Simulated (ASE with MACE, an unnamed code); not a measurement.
**Site preference of a vacancy of W in Σ5 (210)[001] symmetric tilt boundary in W with 14 % Ti, 8 of 8 solute atoms at the boundaries (56 atoms)**

Aim: make a vacancy of W at several sites of Σ5 (210)[001] symmetric tilt boundary in W with 14 % Ti, 8 of 8 solute atoms at the boundaries (56 atoms), relax each, and compare their energies.

Program: the unnamed code. Level of theory: Kohn-Sham DFT, PBE, PAW (set soft_2), plane waves. Results are calculated unless marked as measured.

### 1. Starting point

The cell holds 56 atoms: 8 Ti and 48 W. Cell: a = 7.142 Å, b = 6.388 Å, c = 20.703 Å, α = 90.0°, β = 90.0°, γ = 90.0°. It derives from W and Ti. Two grains of W, mirror images, two boundaries a cell, the joint chosen and relaxed with the MACE-MP-0b2 potential; the cell scaled by Vegard's rule for 8 Ti among 56 atoms, 8 of them put at random on the 18 sites nearest the other grain and the rest on the 18 sites farthest from it; atoms relaxed with that potential at fixed cell. Lattice constants are starting values near those of PBE. Regions: lower grain, 28 atoms (6 Ti and 22 W); upper grain, 28 atoms (26 W and 2 Ti).

Limits known from the start: No spin–orbit coupling is included, so levels derived from the heavy atoms are approximate.

### 2. Single point at the start

A single point comes first, to see the forces before anything moves.

Contents of input.yaml:

```yaml
crystal:
  lattice:
    - [7.14182, 0.0, 0.0]
    - [0.0, 6.38784, 0.0]
    - [0.0, 0.0, 20.70258]
  atoms:
    - { symbol: Ti, position: [0.5099, 0.9976, 0.01009] }
    - { symbol: Ti, position: [0.83952, 0.25105, 0.01106] }
    - { symbol: W, position: [0.14731, 0.00322, 0.07635] }
    - { symbol: W, position: [0.46482, 0.25316, 0.11297] }
    - { symbol: W, position: [0.76622, 0.99876, 0.13007] }
    - { symbol: W, position: [0.06031, 0.25094, 0.1772] }
    - { symbol: W, position: [0.37016, 0.00123, 0.21003] }
    - { symbol: W, position: [0.6812, 0.25331, 0.23894] }
    - { symbol: W, position: [0.97431, 0.00266, 0.27976] }
    - { symbol: W, position: [0.28829, 0.25379, 0.31296] }
    - { symbol: W, position: [0.58628, 0.99811, 0.33801] }
    - { symbol: W, position: [0.88221, 0.25063, 0.38423] }
    - { symbol: W, position: [0.20854, 0.00654, 0.41261] }
    - { symbol: Ti, position: [0.53121, 0.25251, 0.44747] }
    - { symbol: W, position: [0.11561, 0.98995, 0.9479] }
    - { symbol: W, position: [0.40922, 0.25166, 0.91252] }
    - { symbol: W, position: [0.72755, 0.99012, 0.89646] }
    - { symbol: W, position: [0.01658, 0.24268, 0.84935] }
    - { symbol: W, position: [0.33185, 0.00058, 0.8122] }
    - { symbol: W, position: [0.63041, 0.24977, 0.78731] }
    - { symbol: W, position: [0.91598, 0.00227, 0.74841] }
    - { symbol: W, position: [0.23849, 0.24908, 0.71147] }
    - { symbol: W, position: [0.53471, 0.99872, 0.67216] }
    - { symbol: W, position: [0.82406, 0.24796, 0.63857] }
    - { symbol: W, position: [0.13043, 0.00171, 0.61467] }
    - { symbol: W, position: [0.43153, 0.24507, 0.57154] }
    - { symbol: W, position: [0.74718, 0.97536, 0.52599] }
    - { symbol: Ti, position: [0.04525, 0.25059, 0.50498] }
    - { symbol: Ti, position: [0.52093, 0.50724, 0.00831] }
    - { symbol: W, position: [0.84277, 0.75227, 0.02273] }
    - { symbol: Ti, position: [0.16229, 0.49289, 0.06806] }
    - { symbol: W, position: [0.45886, 0.75395, 0.11179] }
    - { symbol: W, position: [0.77223, 0.49748, 0.13189] }
    - { symbol: W, position: [0.06234, 0.75186, 0.17432] }
    - { symbol: W, position: [0.36178, 0.50355, 0.20931] }
    - { symbol: W, position: [0.68838, 0.74973, 0.23864] }
    - { symbol: W, position: [0.97497, 0.49787, 0.28409] }
    - { symbol: W, position: [0.27263, 0.75168, 0.31314] }
    - { symbol: W, position: [0.58655, 0.50629, 0.33912] }
    - { symbol: Ti, position: [0.87619, 0.75343, 0.39905] }
    - { symbol: W, position: [0.20953, 0.50003, 0.41416] }
    - { symbol: W, position: [0.49143, 0.75439, 0.44744] }
    - { symbol: Ti, position: [0.09715, 0.51041, 0.94834] }
    - { symbol: W, position: [0.40928, 0.74709, 0.91007] }
    - { symbol: W, position: [0.73021, 0.49706, 0.89254] }
    - { symbol: W, position: [0.01658, 0.74962, 0.84503] }
    - { symbol: W, position: [0.32215, 0.49748, 0.81255] }
    - { symbol: W, position: [0.63169, 0.74509, 0.78186] }
    - { symbol: W, position: [0.91899, 0.4979, 0.74339] }
    - { symbol: W, position: [0.22937, 0.74968, 0.71164] }
    - { symbol: W, position: [0.53484, 0.49336, 0.67237] }
    - { symbol: W, position: [0.82597, 0.7486, 0.63542] }
    - { symbol: W, position: [0.13371, 0.4971, 0.61344] }
    - { symbol: W, position: [0.43188, 0.74635, 0.57395] }
    - { symbol: W, position: [0.74736, 0.52591, 0.52688] }
    - { symbol: W, position: [0.08082, 0.75266, 0.51304] }
kpoints:
  mp_grid: { grid: [2, 3, 1] }
hamiltonian:
  xc: pbe
scf:
  occupations: { method: fermi_dirac, width: 0.1 }
output:
  forces: true
```

Started as:

```bash
dft run input.yaml --threads 6 --pin off --max-ram 102400MiB --backend cuda --events-out ev --progress --plain --runs-dir out
```

Numbers of over 12 decimals in the logs are rounded to 6 here.

The log of the run:

```text
Engine: dft, x86_64-unknown-linux-gnu
Pseudopotentials: kind: paw
Pseudopotential: Ti, paw, valence charge 12, recommended cutoff 420 eV (normal), Ti.paw
Pseudopotential: W, paw, valence charge 14, recommended cutoff 420 eV (normal), W.paw
[... 5 lines on functional and potentials left out ...]
device memory: the entry about to start is reckoned to put 15.6 GiB on a device that reports 58.8 GiB free
GPU FFT provider: cuFFT
GPU libraries: cuBLAS 13.8.2, cuFFT 12.4.0, cuSOLVER 12.3.4
Crystal: 56 atoms, lattice volume = 944.468 Å³
Basis set: ecut = 420 eV, 18407 PW (Γ), exchange–correlation on 96×90×288 points (8 copies of the dense FFT grid, shifted against one another)
Bands: 461, of which v1, the nominal top of the filled ones, is band 384 counted from 1 (383 counted from 0)
Symmetry: 1 space group operations
Space group: P1 (ITA 1), of the structure as read, at distance tolerance 9.8e-5 Å
k-points: 4 of 6 (time reversal used)
[... 5 lines on functional and potentials left out ...]
Initial density: superposition of atomic densities (neutral atoms: chi_scale 0, normalization atom), corrected by the library's trained network
Initial wavefunctions: pseudopotential atomic-orbital guess
GPU buffer pool allocated for 311040 grid points (all kernels)
GPU transforms: local potential and band sums: pruned to the plane-wave sphere, on 48×45×144
Functional: x = pbe(κ = 0.804, μ = 0.219515), c = pbe(β = 0.066725)
SCF iter   1: F=—  HF=-518456.518129 eV  |F-HF|=—  |Δ(HF+E_count)|=         —  Δρ=8.98e-3  dr2=1.23e1  ethr=1.77e-3  ⟨swp⟩=4.8  Hψ=6804  notcnv=0
preconditioner: auto → Kerker (q_TF=auto, 2.636 Å⁻¹)  [metal: Δε(μ)=0.058 eV  Ē_g=4.376 eV  σ=0.100 eV  W_gap=0.15  n_scr=280 (ndim 8)  ℏωp=21.6 eV  f_vac=0.000  D(μ)=40.28/eV (n_scr^D=336)]
SCF iter   2: F=—  HF=-518456.338824 eV  |F-HF|=—  |Δ(HF+E_count)|=   1.79e-1  Δρ=4.77e-3  dr2=4.08e0  ethr=1.60e-3  ⟨swp⟩=1.0  Hψ=2124  notcnv=0
SCF iter   3: F=—  HF=-518456.258472 eV  |F-HF|=—  |Δ(HF+E_count)|=   8.04e-2  Δρ=7.29e-4  dr2=7.97e-2  ethr=5.31e-4  ⟨swp⟩=1.0  Hψ=1844  notcnv=0
SCF iter   4: F=—  HF=-518456.260260 eV  |F-HF|=—  |Δ(HF+E_count)|=   1.79e-3  Δρ=2.10e-4  dr2=5.43e-3  ethr=1.04e-5  ⟨swp⟩=1.0  Hψ=1844  notcnv=0
SCF iter   5: F=—  HF=-518456.251330 eV  |F-HF|=—  |Δ(HF+E_count)|=   8.93e-3  Δρ=6.35e-5  dr2=3.70e-4  ethr=7.07e-7  ⟨swp⟩=1.5  Hψ=1852  notcnv=0
SCF iter   6: F=—  HF=-518456.251308 eV  |F-HF|=—  |Δ(HF+E_count)|=   2.23e-5  Δρ=1.73e-5  dr2=2.47e-5  ethr=4.82e-8  ⟨swp⟩=2.0  Hψ=2327  notcnv=0
SCF iter   7: F=—  HF=-518456.257462 eV  |F-HF|=—  |Δ(HF+E_count)|=   6.15e-3  Δρ=4.74e-6  dr2=1.19e-6  ethr=3.22e-9  ⟨swp⟩=2.0  Hψ=2521  notcnv=0
SCF iter   8: F=-518456.257462 eV  HF=-518456.257462 eV  |F-HF|=5.51e-8  |Δ(HF+E_count)|=   6.57e-8  Δρ=1.32e-6  dr2=6.04e-8  ethr=1.30e-11  ⟨swp⟩=4.0  Hψ=5512  notcnv=0
SCF 1 converged in 8 iterations: F = -518456.257462 eV  dr2 = 6.04e-8
  greatest PAW one-centre occupation: 1.000 electrons in one spin orbital (limit 2), on the W atom at site 29 (counted from 0), in its partial waves of l = 0
SCF converged after 8 iterations
Free energy (F): -518456.257462 eV
Harris-Foulkes:  -518456.257462 eV  (|F-HF|=5.51e-8)
Internal energy: -518454.888822 eV  (E = F + TS)
E sigma→0 (E₀):  -518455.573142 eV
Entropy (-TS):   -1.368639 eV (-24.440 meV/atom)
Fermi energy:    19.814132 eV
--- Per-component energies (eV) ---
  E_band       = -6210.523075
  E_kinetic    = 23705.444068
  E_local      = -39331.867917  (includes V_loc(G=0)·N_el)
  E_nonlocal   = 101.125082
  E_hartree    = 14535.168234
  E_xc         = -13560.596211
  E_vxc        = -12395.695554  (∫ρ·V_xc dr)
  E_paw        = -419376.454085  (= ΣΔE_a)
  E_vpaw       = -7359.861400  (= ΣTr[D̂ρ^β])
  E_aug_tail   = -0.001851  (compensation charges beyond the density's cutoff)
  E_ewald      = -84527.706143
  E_smearing   = -1.368639  (= −TS)
  E_closure    = -0.000000  (closes the sum)
  Σ components = -518456.257462   (vs F -518456.257462, Δ=0.00e0)
--- Forces (eV/Å), atoms counted from 1 ---
  atom   1  Ti    -0.86606518    -0.08492895     0.11238890
  atom   2  Ti    -0.28686403    -0.32180257     0.14304319
  atom   3  W      0.77575338    -0.00925718    -1.07288690
  atom   4  W     -0.21190731    -0.05609730    -0.81884207
  atom   5  W     -0.24517637    -0.16532230     1.17662704
  atom   6  W      0.68684334     0.16543610    -0.32166757
  atom   7  W      0.09350872     0.03767396    -0.14793494
  atom   8  W     -0.43725086    -0.13681096     0.59681184
  atom   9  W      0.47553427    -0.17248959    -0.38836779
  atom  10  W     -0.37885893    -0.17116648    -0.29679074
  atom  11  W      0.11211249     0.35016197     1.03147251
  atom  12  W      0.16063582    -0.00988005    -0.73509887
  atom  13  W     -1.01857374    -0.08095077     0.55663248
  atom  14  Ti    -0.30858639    -0.00174671    -0.84619000
[...]
atom  55  W     -0.70527601    -1.83027122     1.25747771
  atom  56  W      1.11846487     0.02090532    -1.13173552
  max |Σ_I F_I| component: 1.35e-4 eV/Å
```

Elapsed: 5.1 s, on 1 × NVIDIA H100 80GB HBM3 with 6 threads of AMD EPYC 7R13 (Zen 3), shared host; peak memory 1.2 GiB.

In the SCF lines HF is the Harris–Foulkes energy and dr2 the Hartree energy of the density residual, in eV; the loop may stop once dr2 is under the threshold and the program's other checks hold. Hψ counts applications of the Hamiltonian.

That memory is the host's; the program planned 15.6 GiB on the GPU.

The r.m.s. force at the start is 0.57 eV/Å.

### 3. Relaxation

The atoms are relaxed in the fixed cell, aiming at the force tolerance of the input.

Contents of input.yaml:

```yaml
crystal:
  lattice:
    - [7.14182, 0.0, 0.0]
    - [0.0, 6.38784, 0.0]
    - [0.0, 0.0, 20.70258]
  atoms:
    [... the 56 atom lines of step 2 ...]
kpoints:
  mp_grid: { grid: [2, 3, 1] }
hamiltonian:
  xc: pbe
scf:
  occupations: { method: fermi_dirac, width: 0.1 }
output:
  forces: true
relax:
  f_tol: 0.05
  max_steps: 150
```

The log of the run:

```text
[...]
GPU FFT provider: cuFFT
GPU libraries: cuBLAS 13.8.2, cuFFT 12.4.0, cuSOLVER 12.3.4
Crystal: 56 atoms, lattice volume = 944.468 Å³
Basis set: ecut = 420 eV, 18407 PW (Γ), exchange–correlation on 96×90×288 points (8 copies of the dense FFT grid, shifted against one another)
Bands: 461, of which v1, the nominal top of the filled ones, is band 384 counted from 1 (383 counted from 0)
Symmetry: 1 space group operations
[...]
k-points: 4 of 6 (time reversal used)
[...]
GPU buffer pool allocated for 311040 grid points (all kernels)
[...]
SCF iter   1: F=—  HF=-518456.518129 eV  |F-HF|=—  |Δ(HF+E_count)|=         —  Δρ=8.98e-3  dr2=1.23e1  ethr=1.77e-3  ⟨swp⟩=4.8  Hψ=6804  notcnv=0
[...]
SCF iter   6: F=-518456.257440 eV  HF=-518456.257463 eV  |F-HF|=2.30e-5  |Δ(HF+E_count)|=   1.16e-7  Δρ=1.73e-5  dr2=2.45e-5  ethr=8.14e-9  ⟨swp⟩=3.0  Hψ=5875  notcnv=0
SCF 1 converged in 6 iterations: F = -518456.257440 eV  dr2 = 2.45e-5
[...]
relax step   1: F+E_penalty+E_count = -518456.25743961 eV  Δ(F+E_penalty+E_count) = +0.000e0 eV  max|allowed force component| = 1.830e0 eV/Å  Δτ_max = 0.0000 Å  (6 SCF iters, dr2 threshold 6.25e-5 eV, accepted)
[... from here on, the SCF cycles and remarks between the steps are left out ...]
relax step   2: F+E_penalty+E_count = -518458.66332998 eV  Δ(F+E_penalty+E_count) = -2.406e0 eV  max|allowed force component| = 5.861e-1 eV/Å  Δτ_max = 0.1949 Å  (6 SCF iters, dr2 threshold 1.00e-4 eV, accepted)
relax step   3: F+E_penalty+E_count = -518459.19324577 eV  Δ(F+E_penalty+E_count) = -5.299e-1 eV  max|allowed force component| = 2.663e-1 eV/Å  Δτ_max = 0.2000 Å  (6 SCF iters, dr2 threshold 2.15e-5 eV, accepted)
relax step   4: F+E_penalty+E_count = -518459.24914102 eV  Δ(F+E_penalty+E_count) = -5.590e-2 eV  max|allowed force component| = 4.173e-1 eV/Å  Δτ_max = 0.2000 Å  (7 SCF iters, dr2 threshold 7.27e-6 eV, accepted)
relax step   5: F+E_penalty+E_count = -518459.30245802 eV  Δ(F+E_penalty+E_count) = -5.332e-2 eV  max|allowed force component| = 1.455e-1 eV/Å  Δτ_max = 0.0804 Å  (6 SCF iters, dr2 threshold 3.59e-5 eV, accepted)
relax step   6: F+E_penalty+E_count = -518459.34763479 eV  Δ(F+E_penalty+E_count) = -4.518e-2 eV  max|allowed force component| = 1.833e-1 eV/Å  Δτ_max = 0.2000 Å  (7 SCF iters, dr2 threshold 2.57e-6 eV, accepted)
relax step   7: F+E_penalty+E_count = -518459.36463016 eV  Δ(F+E_penalty+E_count) = -1.700e-2 eV  max|allowed force component| = 9.454e-2 eV/Å  Δτ_max = 0.0351 Å  (6 SCF iters, dr2 threshold 4.09e-6 eV, accepted)
relax step   8: F+E_penalty+E_count = -518459.37034184 eV  Δ(F+E_penalty+E_count) = -5.712e-3 eV  max|allowed force component| = 7.821e-2 eV/Å  Δτ_max = 0.0472 Å  (7 SCF iters, accepted)
relax step   9: F+E_penalty+E_count = -518459.38476555 eV  Δ(F+E_penalty+E_count) = -1.442e-2 eV  max|allowed force component| = 1.081e-1 eV/Å  Δτ_max = 0.0744 Å  (8 SCF iters, accepted)
relax step  10: F+E_penalty+E_count = -518459.40214377 eV  Δ(F+E_penalty+E_count) = -1.738e-2 eV  max|allowed force component| = 1.349e-1 eV/Å  Δτ_max = 0.0961 Å  (7 SCF iters, dr2 threshold 8.00e-6 eV, accepted)
relax step  11: F+E_penalty+E_count = -518459.39658156 eV  Δ(F+E_penalty+E_count) = +5.562e-3 eV  max|allowed force component| = 2.958e-1 eV/Å  Δτ_max = 0.1952 Å  (6 SCF iters, dr2 threshold 1.82e-5 eV, rejected (line search))
relax step  12: F+E_penalty+E_count = -518459.41225539 eV  Δ(F+E_penalty+E_count) = -1.011e-2 eV  max|allowed force component| = 1.632e-1 eV/Å  Δτ_max = 0.0976 Å  (8 SCF iters, accepted)
relax step  13: F+E_penalty+E_count = -518459.42656034 eV  Δ(F+E_penalty+E_count) = -1.430e-2 eV  max|allowed force component| = 1.178e-1 eV/Å  Δτ_max = 0.0615 Å  (6 SCF iters, dr2 threshold 2.66e-5 eV, accepted)
relax step  14: F+E_penalty+E_count = -518459.42667745 eV  Δ(F+E_penalty+E_count) = -1.171e-4 eV  max|allowed force component| = 1.361e-1 eV/Å  Δτ_max = 0.0391 Å  (6 SCF iters, dr2 threshold 7.22e-6 eV, accepted)
relax step  15: F+E_penalty+E_count = -518459.42855697 eV  Δ(F+E_penalty+E_count) = -1.880e-3 eV  max|allowed force component| = 3.705e-2 eV/Å  Δτ_max = 0.0219 Å  (6 SCF iters, dr2 threshold 9.65e-6 eV, accepted)
relax step  16: F+E_penalty+E_count = -518459.42855739 eV  Δ(F+E_penalty+E_count) = -4.233e-7 eV  max|allowed force component| = 3.700e-2 eV/Å  Δτ_max = 0.0000 Å  (6 SCF iters, accepted)
SCF converged after 6 iterations
Free energy (F): -518459.428557 eV
[...]
Internal energy: -518458.263015 eV  (E = F + TS)
E sigma→0 (E₀):  -518458.845786 eV
Entropy (-TS):   -1.165543 eV (-20.813 meV/atom)
Fermi energy:    19.789009 eV
[...]
--- Forces (eV/Å), atoms counted from 1 ---
  atom   1  Ti    -0.00726571     0.00087754    -0.01400247
  atom   2  Ti    -0.00555549     0.00804812     0.00198906
  atom   3  W     -0.00651637     0.00220672    -0.01430663
  atom   4  W      0.01236024    -0.00018882     0.00486876
  atom   5  W      0.00760091    -0.00194176     0.01002943
  atom   6  W      0.00967737     0.00210216     0.00759427
  atom   7  W     -0.00088166    -0.00605245    -0.01042456
  atom   8  W      0.00349229    -0.00054348     0.00216325
  atom   9  W     -0.00252149     0.00613054     0.00078039
  atom  10  W     -0.00582812    -0.00264691    -0.00037894
  atom  11  W     -0.00055106     0.00275789    -0.01595257
  atom  12  W     -0.00904844    -0.00092610     0.02724591
  atom  13  W      0.00455481     0.00618510    -0.00467850
  atom  14  Ti    -0.00521445     0.01462725     0.00871101
[...]
atom  55  W      0.01073973     0.00903386     0.01981678
  atom  56  W     -0.01607898     0.00595276     0.00385434
  max |Σ_I F_I| component: 6.76e-7 eV/Å
--- Relaxed structure (16 steps of the walk, 15 accepted, 0 SCFs on fresh bases) ---
  F+E_penalty+E_count = -518459.42855739 eV   max|allowed force component| = 3.700e-2 eV/Å
  atoms:
    - { symbol: Ti, position: [0.506743, 0.999874, 0.00980275] }
    - { symbol: Ti, position: [0.836846, 0.253568, 0.015710] }
    - { symbol: W, position: [0.130548, 0.031764, 0.072958] }
    - { symbol: W, position: [0.433640, 0.274322, 0.109324] }
[...]
- { symbol: W, position: [0.103945, 0.747734, 0.509328] }
```

The job ended after 33 s (1 × NVIDIA H100 80GB HBM3 with 6 threads; peak memory 1.3 GiB; 73 s of CPU time).

That memory is the host's; the program planned 15.6 GiB on the GPU.

The relaxation converged after 16 steps, 3.17 eV below its start, with a largest force component of 0.037 eV/Å.

(Continued in part 2 of 3.)

[Logs are printed without paths, hosts, clocks, repeated set-up lines and the standing remarks that a program may print on its own settings, such as how far it seeks lower states.]

[Hosts, paths, dates, database ids (printed as entryN), source tags and the programs' standing remarks are cut or masked in the printed files.]
